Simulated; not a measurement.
# What other settings do to the phonons of As4C3 (built on the sites of a database entry of C3N4), part 2 of 2

Wanted: the effect of changed and faulty phonon settings on As4C3 (built on the sites of a database entry of C3N4).

DFT PBEsol, scalar-relativistic, plane waves, PAW.

So far, highest frequency on the path or at a solved wavevector (cm⁻¹): step 3 (response at finite wavevector) 650.

The structure was built from a prototype and need not be the compound's stable phase.

## (4) Test: field response on

The change under test: field response on. The response to a static field needs a gap. Against the base run the input also has no q mesh and a cap on SCF iterations.

input.yaml reads:

```yaml
crystal:
  lattice:
    - [4.5390241658, 0.0, 0.0]
    - [0.0, 4.5390241658, 0.0]
    - [0.0, 0.0, 4.5390241658]
  atoms:
    - { symbol: C, position: [0.0, 0.0, 0.5] }
    - { symbol: C, position: [0.5, 0.0, 0.0] }
    - { symbol: C, position: [0.0, 0.5, 0.0] }
    - { symbol: As, position: [0.2726769789, 0.2726769789, 0.7273230211] }
    - { symbol: As, position: [0.7273230211, 0.7273230211, 0.7273230211] }
    - { symbol: As, position: [0.2726769789, 0.7273230211, 0.2726769789] }
    - { symbol: As, position: [0.7273230211, 0.2726769789, 0.2726769789] }
kpoints:
  mp_grid: { grid: [8, 8, 8] }
hamiltonian:
  xc: pbesol
scf:
  occupations: { method: methfessel_paxton, width: 0.2 }
  max_iter: 80
output:
  eigenvalues: true
phonons:
  method: dfpt
  dielectric: true
  rigid_motions: translations
```

Started as:

```bash
$ dft run input.yaml --threads 8 --pin off --max-ram 14336MiB --backend cpu --events-out ev --progress --plain --runs-dir out
```

Numbers of over 12 decimals in the logs are rounded to 6 here.

The program printed:

```text
Engine: dft, x86_64-unknown-linux-gnu
Pseudopotentials: kind: paw
Pseudopotential: C, paw, valence charge 4, recommended cutoff 420 eV (normal), C.paw
Pseudopotential: As, paw, valence charge 15, recommended cutoff 420 eV (normal), As.paw
Functional definition: PBEsol
  exchange = pbesol_x
  correlation = pbesol_c
Crystal: 7 atoms, lattice volume = 93.516 Å³
Basis set: ecut = 420 eV, 1839 PW (Γ), exchange–correlation on 64×64×64 points (8 copies of the dense FFT grid, shifted against one another)
Bands: 44, of which v1, the nominal top of the filled ones, is band 36 counted from 1 (35 counted from 0)
Symmetry: 24 space group operations
k-points: 260 of 512 (irreducible under 1 space group operation, time reversal used)
Non-local potential: C, projectors of the file, l = 0: 2, l = 1: 2, l = 2: 1
Non-local potential: As, projectors of the file, l = 0: 2, l = 1: 2, l = 2: 3, l = 3: 1
PAW form: soft (Blöchl's): semilocal exchange-correlation on the pseudo side does not see the compensation charge
PAW frozen core: C, regenerated for the run's functional, and the local potential with it (the file was generated under x = pbe(κ = 0.804, μ = 0.219515), c = pbe(β = 0.066725))
PAW frozen core: As, regenerated for the run's functional, and the local potential with it (the file was generated under x = pbe(κ = 0.804, μ = 0.219515), c = pbe(β = 0.066725))
PAW one-centre angular grid: C, 110 points (default); XC on 64 Gauss nodes
PAW one-centre angular grid: As, 590 points (default); XC on 64 Gauss nodes
Initial density: superposition of atomic densities (neutral atoms: chi_scale 0, normalization atom), corrected by the library's trained network
Initial wavefunctions: pseudopotential atomic-orbital guess
Functional: x = pbesol(κ = 0.804, μ = 0.123457), c = pbesol(β = 0.046)
SCF iter   1: F=—  HF=-19986.478586 eV  |F-HF|=—  |Δ(HF+E_count)|=         —  Δρ=8.85e-3  dr2=1.01e-1  ethr=1.77e-3  ⟨swp⟩=5.2  Hψ=41056  notcnv=0
preconditioner: auto → Resta (q_TF=auto, 2.612 Å⁻¹)  ε∞=5.0  [insulator: Δε(μ)=0.165 eV  Ē_g=10.858 eV  σ=0.200 eV  W_gap=0.52  n_scr=26 (ndim 8)  ℏωp=21.7 eV  f_vac=0.000  D(μ)=1.13/eV (n_scr^D=6)  ε∞_Penn≈5.0]
SCF iter   2: F=—  HF=-19986.453954 eV  |F-HF|=—  |Δ(HF+E_count)|=   2.46e-2  S|Δr|=    0.00e0  Δρ=3.35e-3  dr2=1.06e-2  ethr=1.40e-4  ⟨swp⟩=1.9  Hψ=14164  notcnv=0
preconditioner: auto → Kerker (q_TF=auto, 2.612 Å⁻¹)  [metal: Δε(μ)=0.031 eV  Ē_g=10.863 eV  σ=0.200 eV  W_gap=0.13  n_scr=26 (ndim 8)  ℏωp=21.7 eV  f_vac=0.000  D(μ)=1.11/eV (n_scr^D=6)]
SCF iter   3: F=—  HF=-19986.452055 eV  |F-HF|=—  |Δ(HF+E_count)|=   1.90e-3  S|Δr|=    0.00e0  Δρ=1.51e-3  dr2=2.44e-3  ethr=1.47e-5  ⟨swp⟩=2.9  Hψ=20754  notcnv=0
SCF iter   4: F=—  HF=-19986.451699 eV  |F-HF|=—  |Δ(HF+E_count)|=   3.57e-4  S|Δr|=    0.00e0  Δρ=4.56e-4  dr2=2.96e-4  ethr=3.39e-6  ⟨swp⟩=2.0  Hψ=18944  notcnv=0
SCF iter   5: F=—  HF=-19986.451526 eV  |F-HF|=—  |Δ(HF+E_count)|=   1.73e-4  S|Δr|=    0.00e0  Δρ=2.08e-4  dr2=3.60e-5  ethr=4.12e-7  ⟨swp⟩=2.0  Hψ=20299  notcnv=0
SCF iter   6: F=—  HF=-19986.451523 eV  |F-HF|=—  |Δ(HF+E_count)|=   2.74e-6  S|Δr|=    0.00e0  Δρ=4.65e-5  dr2=2.76e-6  ethr=5.00e-8  ⟨swp⟩=2.9  Hψ=19540  notcnv=0
SCF iter   7: F=—  HF=-19986.451520 eV  |F-HF|=—  |Δ(HF+E_count)|=   2.55e-6  S|Δr|=    0.00e0  Δρ=1.47e-5  dr2=3.55e-7  ethr=3.84e-9  ⟨swp⟩=2.9  Hψ=20134  notcnv=0
SCF iter   8: F=—  HF=-19986.451520 eV  |F-HF|=—  |Δ(HF+E_count)|=   1.26e-8  S|Δr|=    0.00e0  Δρ=3.71e-6  dr2=1.96e-8  ethr=4.93e-10  ⟨swp⟩=2.0  Hψ=15050  notcnv=0
SCF iter   9: F=—  HF=-19986.451520 eV  |F-HF|=—  |Δ(HF+E_count)|=   1.08e-9  S|Δr|=    0.00e0  Δρ=7.24e-7  dr2=5.98e-10  ethr=2.73e-11  ⟨swp⟩=3.0  Hψ=20490  notcnv=0
SCF iter  10: F=-19986.451520 eV  HF=-19986.451520 eV  |F-HF|=2.18e-11  |Δ(HF+E_count)|=  5.09e-11  S|Δr|=    0.00e0  Δρ=2.18e-7  dr2=5.03e-11  ethr=1.00e-12  ⟨swp⟩=10.2  Hψ=59427  notcnv=0
SCF 1 converged in 10 iterations: F = -19986.451520 eV  dr2 = 5.03e-11
[...]
Step failed. What follows is not a result of the run: it is the report of the last solve that finished, which converged after 10 SCF iterations.
Free energy (F): -19986.451520 eV
Harris-Foulkes:  -19986.451520 eV  (|F-HF|=2.18e-11)
Internal energy: -19986.452570 eV  (E = F + TS)
E sigma→0 (E₀):  -19986.451783 eV
Entropy (-TS):   0.001049 eV (0.150 meV/atom)
Fermi energy:    12.540835 eV
Step filling:    the computed levels leave a gap of 0.0000 eV = 0.0 smearing widths at the electron count; against every level under it full and every level over it empty, smearing changes F+E_penalty+E_count by -1.748 meV and its σ→0 estimate by -2.010 meV
--- Per-component energies (eV) ---
  E_band       = -773.977158
  E_kinetic    = 674.774445
  E_local      = -6338.013135  (includes V_loc(G=0)·N_el)
  E_nonlocal   = -2587.518284
  E_hartree    = 3536.154375
  E_xc         = -458.141702
  E_vxc        = -495.549035  (∫ρ·V_xc dr)
  E_paw        = -7459.969174  (= ΣΔE_a)
  E_vpaw       = 900.020178  (= ΣTr[D̂ρ^β])
  E_aug_tail   = 0.000051  (compensation charges beyond the density's cutoff)
  E_ewald      = -7357.668162
  E_core_change = 3.929016  (= ΣΔE_core)
  E_smearing   = 0.001049  (= −TS)
  E_closure    = 0.000000  (closes the sum)
  Σ components = -19986.451520   (vs F -19986.451520, Δ=0.00e0)
--- Band table (eV; the first three rows and the last of 260) ---
  k-point 0: bands = [... 32 lower, 9.0583, 11.7916, 11.7916, 12.7080, 12.7080, 12.7080, 14.2948, 14.8089, ... 4 higher]
  k-point 1: bands = [... 32 lower, 8.9547, 11.8943, 12.2952, 12.5064, 12.5095, 12.5095, 14.3615, 15.0285, ... 4 higher]
  k-point 2: bands = [... 32 lower, 8.8685, 11.1975, 11.9187, 11.9187, 12.7166, 13.5086, 14.7612, 15.2033, ... 4 higher]
  k-point 259: bands = [... 32 lower, 10.1583, 12.7484, 12.7484, 12.7484, 13.7390, 13.7390, 13.7390, 16.3714, ... 4 higher]
End of that report.
Error: Γ-DFPT ε∞ and Z* are undefined for a ground state with partly filled bands, as here, since free carriers in a crystal screen a static homogeneous field. In a gapped crystal the cause is smearing tails, as with the default Fermi–Dirac width of 0.1 eV at gaps under some 2 eV. If the crystal has a gap, set `scf.occupations.method: fixed`, or, in a phonon run without `phonons.dynamical_quadrupoles`, leave `phonons [...]
```

Run time: 13 s. Hardware: 8 threads of AMD EPYC 7B13 (Zen 3), shared host; peak memory 1.1 GiB.

The run ended with an error after its SCF cycle had converged; no result of it is taken.

The fault put into the input: a field response asked of a metal.

## (5) Test: first element's mass doubled

The change under test: first element's mass doubled. Force constants stay, and frequencies scale with the masses.

input.yaml, as its differences from that of step 4:

```diff
@@ -19,3 +19,2 @@
   occupations: { method: methfessel_paxton, width: 0.2 }
-  max_iter: 80
 output:
@@ -24,3 +23,9 @@
   method: dfpt
-  dielectric: true
-  rigid_motions: translations
+  qmesh: [2, 2, 2]
+  temperatures: { t_max: 1000, t_step: 50 }
+  qpath:
+    path:
+      - [[0.0, 0.0, 0.0], [0.0, 0.5, 0.0], [0.5, 0.5, 0.0], [0.0, 0.0, 0.0], [0.5, 0.5, 0.5], [0.0, 0.5, 0.0]]
+      - [[0.5, 0.5, 0.5], [0.5, 0.5, 0.0]]
+    npoints: 10
+  masses: [{ species: C, mass: 24.022 }]
```

The program printed:

```text
[...]
Crystal: 7 atoms, lattice volume = 93.516 Å³
Basis set: ecut = 420 eV, 1839 PW (Γ), exchange–correlation on 64×64×64 points (8 copies of the dense FFT grid, shifted against one another)
Bands: 44, of which v1, the nominal top of the filled ones, is band 36 counted from 1 (35 counted from 0)
Symmetry: 24 space group operations
k-points: 35 of 512 (time reversal used)
[...]
SCF iter   1: F=—  HF=-19986.478596 eV  |F-HF|=—  |Δ(HF+E_count)|=         —  Δρ=8.85e-3  dr2=1.01e-1  ethr=1.77e-3  ⟨swp⟩=5.2  Hψ=5504  notcnv=0
[...]
SCF iter  11: F=-19986.451520 eV  HF=-19986.451520 eV  |F-HF|=0.00e0  |Δ(HF+E_count)|=  7.28e-12  S|Δr|=    0.00e0  Δρ=4.45e-8  dr2=2.93e-12  ethr=1.00e-12  ⟨swp⟩=9.2  Hψ=7354  notcnv=0
SCF 1 converged in 11 iterations: F = -19986.451520 eV  dr2 = 2.93e-12
[...]
SCF iter   4: F=-19986.451520 eV  HF=-19986.451520 eV  |F-HF|=3.64e-12  |Δ(HF+E_count)|=  1.82e-11  S|Δr|=    0.00e0  Δρ=6.86e-8  dr2=3.60e-12  ethr=1.00e-12  ⟨swp⟩=2.3  Hψ=3560  notcnv=0
SCF 2 converged in 4 iterations: F = -19986.451520 eV  dr2 = 3.60e-12
[...]
SCF converged after 11 iterations
[...]
Free energy (F): -19986.451520 eV
[...]
Internal energy: -19986.452570 eV  (E = F + TS)
E sigma→0 (E₀):  -19986.451783 eV
Entropy (-TS):   0.001049 eV (0.150 meV/atom)
Fermi energy:    12.540835 eV
[...]
--- Band table (eV; the first three rows and the last of 35) ---
  k-point 0: bands = [... 32 lower, 9.0583, 11.7916, 11.7916, 12.7080, 12.7080, 12.7080, 14.2948, 14.8089, ... 4 higher]
  k-point 1: bands = [... 32 lower, 8.9547, 11.8943, 12.2952, 12.5064, 12.5095, 12.5095, 14.3615, 15.0285, ... 4 higher]
  k-point 2: bands = [... 32 lower, 8.8685, 11.1975, 11.9187, 11.9187, 12.7166, 13.5086, 14.7612, 15.2033, ... 4 higher]
  k-point 34: bands = [... 32 lower, 10.1583, 12.7484, 12.7484, 12.7484, 13.7390, 13.7390, 13.7390, 16.3714, ... 4 higher]
[...]
ASR residual: 6.551e-5 → 0.000e0 eV/Å²; symmetrization residual: 4.961e-7 eV/Å²
  ASR residual per site (eV/Å²): 6.55e-5 6.55e-5 6.55e-5 2.39e-5 2.39e-5 2.39e-5 2.39e-5
[...]
--- Phonons (arbitrary-q DFPT): 4 irreducible q on the 2×2×2 mesh ---
[...]
interpolated dispersion: 62 rows × 21 modes
[...]
```

It took 2.5 min on 8 threads; peak memory 2.8 GiB.

This step gave:

```yaml
sum_rule_residual_before_enforcement: 6.55e-5 eV/Å²
highest_frequency_on_the_path_or_at_a_solved_wavevector: 473.5 cm⁻¹
mean_frequency: 279.9 cm⁻¹
debye_temperature_second_moment: 570 K
logarithmic_mean_frequency: 248.4 cm⁻¹
highest_optical_mode_at_the_zone_centre_no_lo_to_term: 446.3 cm⁻¹
lowest_optical_zone_centre_mode: 143.6 cm⁻¹
lowest_mode_on_the_q_mesh_acoustic_modes_at_gamma_apart: 73.5 cm⁻¹
zero_point_energy_per_atom: 52.05 meV
heat_capacity_at_300_k: 21.11 J/(mol atoms K)
vibrational_entropy_at_300_k: 22.66 J/(mol atoms K)
edges_of_the_widest_gap_between_branches_on_path_and_mesh: 312.6, 365.8 cm⁻¹
```

Frequencies (cm⁻¹) solved at each irreducible wavevector; negative means imaginary. Frequencies by wavevector, by row:

| q in reciprocal lattice units | star | mode 1 | mode 2 | mode 3 | mode 4 | mode 19 | mode 20 | mode 21 |
| --- | --- | --- | --- | --- | --- | --- | --- | --- |
| 0 0 0 | 1 | 0 | 0 | 0 | 143.6 | 446.3 | 446.3 | 446.3 |
| 0 0 -0.5 | 3 | 116.9 | 116.9 | 121.5 | 121.5 | 449.1 | 449.1 | 473.5 |
| 0 -0.5 -0.5 | 3 | 127.5 | 127.5 | 141.2 | 156.7 | 448.4 | 448.4 | 454.4 |
| -0.5 -0.5 -0.5 | 1 | 73.5 | 73.5 | 73.5 | 128.6 | 439.4 | 439.4 | 439.4 |

With first element's mass doubled the modes on the same q mesh, paired by rank, move by up to 177.3 cm⁻¹.

## (6) Outcome

| Property | Result |
| --- | --- |
| highest optical mode at the zone centre (no LO-TO term), base | 618 cm⁻¹ |
| lowest optical zone-centre mode, base | 151 cm⁻¹ |
| highest optical mode at the zone centre (no LO-TO term), first element's mass doubled | 446 cm⁻¹ |
| lowest optical zone-centre mode, first element's mass doubled | 144 cm⁻¹ |

In words: With field response on the run ended with an error: a field response asked of a metal. With first element's mass doubled the modes on the same q mesh, paired by rank, move by up to 177.3 cm⁻¹. With no gap, or one that is small against the smearing, the frequencies hang on the k mesh and the smearing, most of all near Kohn anomalies. The starting cell was built on a prototype and not taken from a measurement, so the phase need not exist. These are harmonic frequencies at zero temperature: anharmonic shifts, linewidths and thermal expansion are left out.

[Logs are printed without paths, hosts, clocks, repeated set-up lines and the standing remarks that a program may print on its own settings, such as how far it seeks lower states.]

[Hosts, paths, dates, database ids (printed as entryN), source tags and the programs' standing remarks are cut or masked in the printed files.]
